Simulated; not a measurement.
## Lattice dynamics of KCl (model cell, started as NiAs type)

Wanted: phonon frequencies of KCl (model cell, started as NiAs type) and what follows from them.

Main program and level: unnamed code; DFT LDA, scalar-relativistic, plane waves, PAW; PAW set soft_1.

The structure was built from a prototype and need not be the compound's stable phase.

## Step 1: Starting point

It takes space group P6_3/mmc (No. 194, hexagonal). Conventional cell: a = 4.376 Å, b = 4.376 Å, c = 7.002 Å, α = 90.00°, β = 90.00°, γ = 120.00°. K has 6 Cl at 3.07 Å nearest. Nearest to Cl lie 6 K at 3.07 Å. Farther neighbours and most contacts between anions are not listed.

As a file:

```cif
data_structure
_symmetry_space_group_name_H-M 'P6_3/mmc'
_symmetry_Int_Tables_number 194
_cell_length_a 4.3760
_cell_length_b 4.3760
_cell_length_c 7.0016
_cell_angle_alpha 90.000
_cell_angle_beta 90.000
_cell_angle_gamma 120.000
_cell_volume 116.11
loop_
_atom_site_label
_atom_site_type_symbol
_atom_site_symmetry_multiplicity
_atom_site_Wyckoff_symbol
_atom_site_fract_x
_atom_site_fract_y
_atom_site_fract_z
_atom_site_occupancy
K1 K 2 a 0.00000 0.00000 0.00000 1
Cl1 Cl 2 c 0.33333 0.66667 0.25000 1
```

## Step 2: Relaxation

The cell and atoms are relaxed, since residual forces and stress would shift the frequencies.

input.yaml reads:

```yaml
crystal:
  lattice:
    - [4.376, 0.0, 0.0]
    - [-2.188, 3.78973, 0.0]
    - [0.0, 0.0, 7.0016]
  atoms:
    - { symbol: K, position: [0.0, 0.0, 0.0] }
    - { symbol: K, position: [0.0, 0.0, 0.5] }
    - { symbol: Cl, position: [0.333333, 0.666667, 0.25] }
    - { symbol: Cl, position: [0.666667, 0.333333, 0.75] }
kpoints:
  mp_grid: { grid: [6, 6, 4] }
hamiltonian:
  xc: lda
  pseudopotentials: { kind: paw, paw: { folder: soft_1 }, xc_functional: pbe }
scf:
  occupations: { method: gaussian, width: 0.02 }
output:
  forces: true
  stress: true
  eigenvalues: true
relax:
  adjacent_minimum: "off"
  f_tol: 0.005
  max_steps: 80
  cell: { stress_tol: 0.05 }
```

On the command line:

```sh
$ dft run input.yaml --threads 4 --pin off --max-ram 10240MiB --backend cpu --events-out ev --progress --plain --runs-dir out
```

Numbers of over 12 decimals in the logs are rounded to 6 here.

The log of the run:

```text
Warning: the atoms were moved onto the symmetric positions of the space group found under crystal.symmetry.tolerance 1.0e-5 (fractional; no operation is sought that the atoms, as they stand in a round, miss by more than twice it, and no atom is moved by as much as it), and the run uses the moved positions. Before a round's move an operation carried an atom to 4.38e-6 Å from where it should land, the largest such dist [...]
Engine: dft, aarch64-unknown-linux-gnu
Pseudopotentials: kind: paw
Pseudopotential: K, paw, valence charge 9, recommended cutoff 420 eV (normal), soft_1/K.paw
Pseudopotential: Cl, paw, valence charge 7, recommended cutoff 420 eV (normal), soft_1/Cl.paw
Functional definition: SPW92
  exchange = slater_x
  correlation = pw_c
Crystal: 4 atoms, lattice volume = 116.114 Å³
Basis set: ecut = 420 eV, 2297 PW (Γ)
Bands: 20, of which v1, the nominal top of the filled ones, is band 16 counted from 1 (15 counted from 0)
Symmetry: 24 space group operations
Space group: P63/mmc (ITA 194), of the structure as read, at distance tolerance 4.9e-5 Å
k-points: 21 of 144
Non-local potential: K, projectors of the file, l = 0: 3, l = 1: 2, l = 2: 2
Non-local potential: Cl, projectors of the file, l = 0: 2, l = 1: 2, l = 2: 1
PAW form: soft (Blöchl's): semilocal exchange-correlation on the pseudo side does not see the compensation charge
PAW frozen core: K, regenerated for the run's functional, and the local potential with it (the file was generated under x = pbe(κ = 0.804, μ = 0.219515), c = pbe(β = 0.066725))
PAW frozen core: Cl, regenerated for the run's functional, and the local potential with it (the file was generated under x = pbe(κ = 0.804, μ = 0.219515), c = pbe(β = 0.066725))
PAW one-centre angular grid: K, 110 points (default); XC on 64 Gauss nodes
PAW one-centre angular grid: Cl, 110 points (default); XC on 64 Gauss nodes
Initial density: superposition of atomic densities (chi_scale 0.1, normalization cell, long waves kept (reshape's long-wave potential 0.00 eV rms))
Initial wavefunctions: pseudopotential atomic-orbital guess
Functional: x = slater, c = lda
SCF iter   1: F=—  HF=-5090.251560 eV  |F-HF|=—  |Δ(HF+E_count)|=         —  Δρ=4.85e-2  dr2=4.48e0  ethr=3.10e-3  ⟨swp⟩=8.1  Hψ=2572  notcnv=0
preconditioner: auto → Resta (q_TF=auto, 2.201 Å⁻¹)  ε∞=2.7  [insulator: Δε(μ)=3.788 eV  Ē_g=14.093 eV  σ=0.020 eV  W_gap=1.00  n_scr=22 (ndim 8)  ℏωp=18.2 eV  f_vac=0.000  D(μ)=0.00/eV (n_scr^D=0)  ε∞_Penn≈2.7]
SCF iter   2: F=—  HF=-5088.612677 eV  |F-HF|=—  |Δ(HF+E_count)|=    1.64e0  Δρ=1.27e-2  dr2=4.31e-1  ethr=3.10e-3  ⟨swp⟩=4.0  Hψ=1141  notcnv=0
SCF iter   3: F=—  HF=-5088.432259 eV  |F-HF|=—  |Δ(HF+E_count)|=   1.80e-1  Δρ=5.53e-3  dr2=5.89e-2  ethr=1.35e-3  ⟨swp⟩=3.3  Hψ=853  notcnv=0
SCF iter   4: F=—  HF=-5088.413108 eV  |F-HF|=—  |Δ(HF+E_count)|=   1.92e-2  Δρ=8.87e-4  dr2=1.74e-3  ethr=1.84e-4  ⟨swp⟩=4.4  Hψ=897  notcnv=0
SCF iter   5: F=—  HF=-5088.413408 eV  |F-HF|=—  |Δ(HF+E_count)|=   2.99e-4  Δρ=2.77e-4  dr2=1.09e-4  ethr=5.42e-6  ⟨swp⟩=3.1  Hψ=804  notcnv=0  defer=1
SCF iter   6: F=—  HF=-5088.413494 eV  |F-HF|=—  |Δ(HF+E_count)|=   8.65e-5  Δρ=3.41e-5  dr2=1.40e-6  ethr=3.39e-7  ⟨swp⟩=2.0  Hψ=466  notcnv=0
SCF iter   7: F=—  HF=-5088.413499 eV  |F-HF|=—  |Δ(HF+E_count)|=   4.70e-6  Δρ=9.32e-6  dr2=9.13e-8  ethr=3.13e-10  ⟨swp⟩=8.8  Hψ=2488  notcnv=0
SCF iter   8: F=-5088.413499 eV  HF=-5088.413499 eV  |F-HF|=7.34e-10  |Δ(HF+E_count)|=   2.32e-8  Δρ=7.05e-7  dr2=6.70e-10  ethr=2.85e-10  ⟨swp⟩=3.0  Hψ=1514  notcnv=0
SCF 1 converged in 8 iterations: F = -5088.413499 eV  dr2 = 6.70e-10
  greatest PAW one-centre occupation: 0.985 electrons in one spin orbital (limit 2), on the K atom at site 1 (counted from 0), in its partial waves of l = 0
relax step   1: F+E_penalty+E_count = -5088.41349893 eV  Δ(F+E_penalty+E_count) = +0.000e0 eV  max|allowed force component| = 2.313e-17 eV/Å  Δτ_max = 0.0000 Å  P = -0.644 GPa  Ω = 116.114 Å³  (8 SCF iters, dr2 threshold 1.00e-7 eV, accepted)
Crystal: 4 atoms, lattice volume = 113.410 Å³
Basis set: ecut = 420 eV, 2225 PW (Γ)
Initial density: handed on by an earlier stage of this run
Initial wavefunctions: those handed on with the density
iter 1 solved again at ethr=6.45e-6 eV; its pass at ethr=3.10e-3 eV (dr2=2.06e-3 eV) is discarded
SCF iter   1: F=—  HF=-5088.457500 eV  |F-HF|=—  |Δ(HF+E_count)|=         —  Δρ=1.29e-3  dr2=1.98e-3  ethr=6.45e-6  ⟨swp⟩=3.5  Hψ=3319  notcnv=0
preconditioner: auto → Resta (q_TF=auto, 2.210 Å⁻¹)  ε∞=2.7  [insulator: Δε(μ)=5.055 eV  Ē_g=14.042 eV  σ=0.020 eV  W_gap=1.00  n_scr=22 (ndim 8)  ℏωp=18.5 eV  f_vac=0.057  D(μ)=0.00/eV (n_scr^D=0)  ε∞_Penn≈2.7]
SCF iter   2: F=—  HF=-5088.457034 eV  |F-HF|=—  |Δ(HF+E_count)|=   4.66e-4  Δρ=6.64e-4  dr2=4.58e-4  ethr=6.18e-6  ⟨swp⟩=2.6  Hψ=765  notcnv=0
SCF iter   3: F=—  HF=-5088.456970 eV  |F-HF|=—  |Δ(HF+E_count)|=   6.41e-5  Δρ=1.22e-4  dr2=1.87e-5  ethr=1.43e-6  ⟨swp⟩=2.0  Hψ=750  notcnv=0
SCF iter   4: F=—  HF=-5088.456976 eV  |F-HF|=—  |Δ(HF+E_count)|=   5.87e-6  Δρ=2.77e-5  dr2=1.06e-6  ethr=5.85e-8  ⟨swp⟩=2.5  Hψ=673  notcnv=0
SCF iter   5: F=-5088.456976 eV  HF=-5088.456976 eV  |F-HF|=2.28e-8  |Δ(HF+E_count)|=   4.10e-7  Δρ=6.09e-6  dr2=4.78e-8  ethr=1.25e-9  ⟨swp⟩=6.7  Hψ=2033  notcnv=0
SCF 2 converged in 5 iterations: F = -5088.456976 eV  dr2 = 4.78e-8
relax step   2: F+E_penalty+E_count = -5088.45697606 eV  Δ(F+E_penalty+E_count) = -4.348e-2 eV  max|allowed force component| = 1.793e-17 eV/Å  Δτ_max = 0.0000 Å  P = -0.149 GPa  Ω = 113.410 Å³  energy of the carried Pulay correction = +8.868e-5 eV  (5 SCF iters, dr2 threshold 4.00e-7 eV, accepted)
Crystal: 4 atoms, lattice volume = 111.880 Å³
Basis set: ecut = 420 eV, 2143 PW (Γ)
iter 1 solved again at ethr=5.26e-6 eV; its pass at ethr=3.10e-3 eV (dr2=1.68e-3 eV) is discarded
SCF iter   1: F=—  HF=-5088.472419 eV  |F-HF|=—  |Δ(HF+E_count)|=         —  Δρ=1.31e-3  dr2=1.50e-3  ethr=5.26e-6  ⟨swp⟩=3.1  Hψ=3287  notcnv=0
preconditioner: auto → Resta (q_TF=auto, 2.215 Å⁻¹)  ε∞=2.8  [insulator: Δε(μ)=5.026 eV  Ē_g=14.027 eV  σ=0.020 eV  W_gap=1.00  n_scr=22 (ndim 8)  ℏωp=18.6 eV  f_vac=0.052  D(μ)=0.00/eV (n_scr^D=0)  ε∞_Penn≈2.8]
SCF iter   2: F=—  HF=-5088.472192 eV  |F-HF|=—  |Δ(HF+E_count)|=   2.27e-4  Δρ=6.87e-4  dr2=3.87e-4  ethr=4.68e-6  ⟨swp⟩=2.0  Hψ=742  notcnv=0
SCF iter   3: F=—  HF=-5088.472186 eV  |F-HF|=—  |Δ(HF+E_count)|=   5.75e-6  Δρ=8.04e-5  dr2=7.14e-6  ethr=1.21e-6  ⟨swp⟩=2.8  Hψ=755  notcnv=0
SCF iter   4: F=—  HF=-5088.472190 eV  |F-HF|=—  |Δ(HF+E_count)|=   3.72e-6  Δρ=2.21e-5  dr2=5.28e-7  ethr=2.23e-8  ⟨swp⟩=3.0  Hψ=749  notcnv=0
SCF iter   5: F=-5088.472190 eV  HF=-5088.472190 eV  |F-HF|=4.46e-9  |Δ(HF+E_count)|=   4.64e-7  Δρ=4.23e-6  dr2=1.86e-8  ethr=1.25e-9  ⟨swp⟩=6.2  Hψ=1977  notcnv=0
SCF 3 converged in 5 iterations: F = -5088.472190 eV  dr2 = 1.86e-8
relax step   3: F+E_penalty+E_count = -5088.47219038 eV  Δ(F+E_penalty+E_count) = -1.521e-2 eV  max|allowed force component| = 1.330e-17 eV/Å  Δτ_max = 0.0000 Å  P = +0.099 GPa  Ω = 111.880 Å³  energy of the carried Pulay correction = +1.405e-4 eV  (5 SCF iters, dr2 threshold 4.00e-7 eV, accepted)
[...]
relax step   4: F+E_penalty+E_count = -5088.47233103 eV  Δ(F+E_penalty+E_count) = -1.406e-4 eV  max|allowed force component| = 3.412e-17 eV/Å  Δτ_max = 0.0000 Å  P = +0.013 GPa  Ω = 112.260 Å³  energy of the carried Pulay correction = +1.280e-4 eV  (4 SCF iters, dr2 threshold 4.54e-8 eV, accepted)
Initial wavefunctions: pseudopotential atomic-orbital guess (no wavefunctions were taken with the density)
iter 1 solved again at ethr=4.67e-7 eV; its pass at ethr=3.10e-3 eV (dr2=1.50e-4 eV) is discarded
SCF iter   1: F=—  HF=-5088.472323 eV  |F-HF|=—  |Δ(HF+E_count)|=         —  Δρ=5.76e-5  dr2=4.11e-7  ethr=4.67e-7  ⟨swp⟩=3.1  Hψ=3615  notcnv=0
preconditioner: auto → Resta (q_TF=auto, 2.213 Å⁻¹)  ε∞=2.7  [insulator: Δε(μ)=5.032 eV  Ē_g=14.022 eV  σ=0.020 eV  W_gap=1.00  n_scr=22 (ndim 8)  ℏωp=18.5 eV  f_vac=0.058  D(μ)=0.00/eV (n_scr^D=0)  ε∞_Penn≈2.7]
SCF iter   2: F=—  HF=-5088.472324 eV  |F-HF|=—  |Δ(HF+E_count)|=   1.06e-6  Δρ=2.94e-5  dr2=1.04e-7  ethr=1.28e-9  ⟨swp⟩=2.1  Hψ=718  notcnv=0
SCF iter   3: F=—  HF=-5088.472325 eV  |F-HF|=—  |Δ(HF+E_count)|=   2.66e-7  Δρ=1.73e-6  dr2=2.77e-9  ethr=3.25e-10  ⟨swp⟩=1.0  Hψ=435  notcnv=0
SCF iter   4: F=—  HF=-5088.472325 eV  |F-HF|=—  |Δ(HF+E_count)|=  4.77e-10  Δρ=4.95e-7  dr2=2.77e-10  ethr=8.65e-12  ⟨swp⟩=2.5  Hψ=714  notcnv=0
SCF iter   5: F=-5088.472325 eV  HF=-5088.472325 eV  |F-HF|=1.55e-11  |Δ(HF+E_count)|=  1.73e-11  Δρ=2.08e-7  dr2=2.89e-11  ethr=1.00e-12  ⟨swp⟩=5.4  Hψ=1763  notcnv=0
SCF 5 converged in 5 iterations: F = -5088.472325 eV  dr2 = 2.89e-11
relax step   5: F+E_penalty+E_count = -5088.47232454 eV  Δ(F+E_penalty+E_count) = +6.484e-6 eV  max|allowed force component| = 3.701e-17 eV/Å  Δτ_max = 0.0000 Å  P = +0.013 GPa  Ω = 112.260 Å³  stress off target by 2.16e-2 GPa  SCF on the basis re-selected at this cell (its energy is not comparable with the rows above)  (5 SCF iters)
basis re-selected at this cell: Δ(F+E_penalty+E_count) = +6.484e-6 eV, ΔP = +0.001 GPa vs the last step (what re-selecting the basis moved, of the pressure what is left beyond the Pulay correction that the steps carried, after the strain that the cell walked since its last selection, with what the two solves' SCF thresholds leave and, on support functions, any second-order correction that the steps lacked; it is no measure of the basis error at this ecutwfc). The dense FFT grid was sized anew with the basis: this SCF ran on 30×30×50 points, the steps before it on 30×30×48, so part of this shift can come from that change (see relax.cell in the input reference). [rest of the remark cut]
SCF converged after 5 iterations
Free energy (F): -5088.472325 eV
Harris-Foulkes:  -5088.472325 eV  (|F-HF|=1.55e-11)
Internal energy: -5088.472325 eV  (E = F + TS)
E sigma→0 (E₀):  -5088.472325 eV
Fermi energy:    3.926720 eV
--- Per-component energies (eV) ---
  E_band       = -244.611278
  E_kinetic    = 816.838048
  E_local      = -1586.050342  (includes V_loc(G=0)·N_el)
  E_nonlocal   = 96.846421
  E_hartree    = 530.293659
  E_xc         = -480.625168
  E_vxc        = -562.291600  (∫ρ·V_xc dr)
  E_paw        = -2736.345777  (= ΣΔE_a)
  E_vpaw       = -70.541208  (= ΣTr[D̂ρ^β])
  E_aug_tail   = 0.000219  (compensation charges beyond the density's cutoff)
  E_ewald      = -1730.325368
  E_core_change = 0.895984  (= ΣΔE_core)
  E_smearing   = -0.000000  (= −TS)
  E_closure    = 0.000000  (closes the sum)
  Σ components = -5088.472325   (vs F -5088.472325, Δ=0.00e0)
--- Forces (eV/Å), atoms counted from 1 ---
  atom   1  K      0.00000000     0.00000000     0.00000000
  atom   2  K      0.00000000     0.00000000     0.00000000
  atom   3  Cl    -0.00000000    -0.00000000     0.00000000
  atom   4  Cl    -0.00000000     0.00000000     0.00000000
  max |Σ_I F_I| component: 4.63e-18 eV/Å
--- Stress (GPa, compression-positive) ---
        0.009371       0.000000       0.000000
        0.000000       0.009371       0.000000
        0.000000       0.000000       0.021566
  P = ⅓ Tr σ = 0.0134 GPa (0.134 kbar)
--- Band table (eV; the first three rows and the last of 21) ---
  k-point 0: bands = [... 12 lower, 1.0446, 1.2396, 1.4107, 1.4107, 6.4427, 8.3741, 8.8591, 9.8137]
  k-point 1: bands = [... 12 lower, 1.0950, 1.0950, 1.3535, 1.3535, 6.8463, 8.5971, 8.6024, 9.7869]
  k-point 2: bands = [... 12 lower, 1.2208, 1.2208, 1.2208, 1.2208, 7.7738, 7.7738, 9.1447, 9.1447]
  k-point 20: bands = [... 12 lower, 0.7166, 0.7166, 0.8432, 0.8432, 9.2665, 9.2665, 9.6442, 9.6442]
--- Relaxed structure (4 steps of the walk, 4 accepted, 1 SCFs on fresh bases) ---
  F+E_penalty+E_count = -5088.47232454 eV   max|allowed force component| = 3.701e-17 eV/Å   (the final SCF, on the basis selected at the relaxed cell)
  cell:  # Å, volume = 112.2596 Å³
    - [4.188459, 0.0, 0.0]
    - [-2.094229, 3.627312, 0.0]
    - [0.0, 0.0, 7.388980]
  atoms:
    - { symbol: K, position: [0, 0, 0] }
    - { symbol: K, position: [0, 0, 0.500000] }
    - { symbol: Cl, position: [0.333333, 0.666667, 0.250000] }
    - { symbol: Cl, position: [0.666667, 0.333333, 0.75] }
```

Elapsed: 4.6 s, on 4 threads of Arm Neoverse V1, shared host; peak memory 0.39 GiB; 17 s of CPU time.

The steps of the relaxation:

```csv
step,energy less that of the first step (eV),largest force component (eV/Å),pressure (GPa),volume (Å³)
1,0.0000,0.0000,-0.64,116.11
2,-0.0435,0.0000,-0.15,113.41
3,-0.0587,0.0000,0.10,111.88
4,-0.0588,0.0000,0.01,112.26
5*,-0.0588,0.0000,0.01,112.26
```

Relaxation steps marked * repeat the geometry before them on a plane-wave basis chosen anew for their cell, so energy and pressure can jump there.

Forces are held to the 24 operations that the run works with; a distortion that breaks them can't arise in this run.

```
conventional cell, symmetrised  before  after  change
                         a (Å)   4.376  4.188  -4.3 %
                         b (Å)   4.376  4.188  -4.3 %
                         c (Å)   7.002  7.389  +5.5 %
              volume (Å³/atom)   29.03  28.06  -3.3 %
```

The relaxed structure:

```xyz
4
Lattice="4.1885 0.0000 0.0000 -2.0942 3.6273 0.0000 0.0000 0.0000 7.3890" Properties=species:S:1:pos:R:3 pbc="T T T"
K     0.0000    0.0000    0.0000
K     0.0000    0.0000    3.6945
Cl    0.0000    2.4182    1.8472
Cl    2.0942    1.2091    5.5417
```

This step gave:

```
pressure           : 0.01344 GPa
gap on the k-mesh  : 5.032 eV
volume per atom    : 28.06 Å³
direct gap on mesh : 5.032 eV
```

In this step the volume went from 29.03 to 28.06 Å³/atom.

## Step 3: Relaxing to small forces for the phonons

Phonons need a cell at rest on their own settings, so the relaxation is repeated with tight tolerances on forces and stress, using the mesh and the filling of the phonon run that follows.

input.yaml, the sections that differ from step 2:

```yaml
crystal:
  lattice:
    - [4.1884587911, 0.0, 0.0]
    - [-2.0942293955, 3.6273117158, 0.0]
    - [0.0, 0.0, 7.3889795512]
  atoms:
    - { symbol: K, position: [0.0, 0.0, 0.0] }
    - { symbol: K, position: [0.0, 0.0, 0.5] }
    - { symbol: Cl, position: [0.3333333333, 0.6666666667, 0.25] }
    - { symbol: Cl, position: [0.6666666667, 0.3333333333, 0.75] }
scf:
  occupations: { method: fixed }
relax:
  adjacent_minimum: "off"
  f_tol: 0.001
  max_steps: 60
  cell: { stress_tol: 0.01 }
# kpoints, hamiltonian, output: as in step 2
```

The log of the run:

```text
[...]
Crystal: 4 atoms, lattice volume = 112.260 Å³
Basis set: ecut = 420 eV, 2167 PW (Γ)
Bands: 20, of which v1, the nominal top of the filled ones, is band 16 counted from 1 (15 counted from 0)
Symmetry: 24 space group operations
[...]
k-points: 21 of 144
[...]
--- Relaxed structure (2 steps of the walk, 2 accepted, 1 SCFs on fresh bases) ---
[...]
cell:  # Å, volume = 112.3012 Å³
    - [4.188685, -2.886891707910787e-11, 0.0]
    - [-2.094342, 3.627508, 0.0]
    - [0.0, 0.0, 7.390915]
  atoms:
    - { symbol: K, position: [0, 0, 0.0] }
    - { symbol: K, position: [0, 0, 0.5] }
    - { symbol: Cl, position: [0.333333, 0.666667, 0.25] }
    - { symbol: Cl, position: [0.666667, 0.333333, 0.750000] }
[key lines of the parts left out:]
SCF converged after 7 iterations
Free energy (F): -5088.472329 eV
Fermi energy:    1.408098 eV
P = ⅓ Tr σ = 0.0041 GPa (0.041 kbar)
```

Run time: 2.7 s. Hardware: 4 threads; peak memory 0.38 GiB.

Little changed from the start: no atom moved by 0.005 Å and no cell edge by 0.1 %.

Numbers from this step:

- pressure: 0.004091 GPa
- gap on the k-mesh: 5.030 eV
- volume per atom: 28.08 Å³
- direct gap on mesh: 5.030 eV

The forces vanish by symmetry and the pressure is 0.004 GPa, within the tolerances set. The cell now holds 28.08 Å³/atom.

[end of part 1 of 3]

[Logs are printed without paths, hosts, clocks, repeated set-up lines and the standing remarks that a program may print on its own settings, such as how far it seeks lower states.]

[Hosts, paths, dates, database ids (printed as entryN), source tags and the programs' standing remarks are cut or masked in the printed files.]
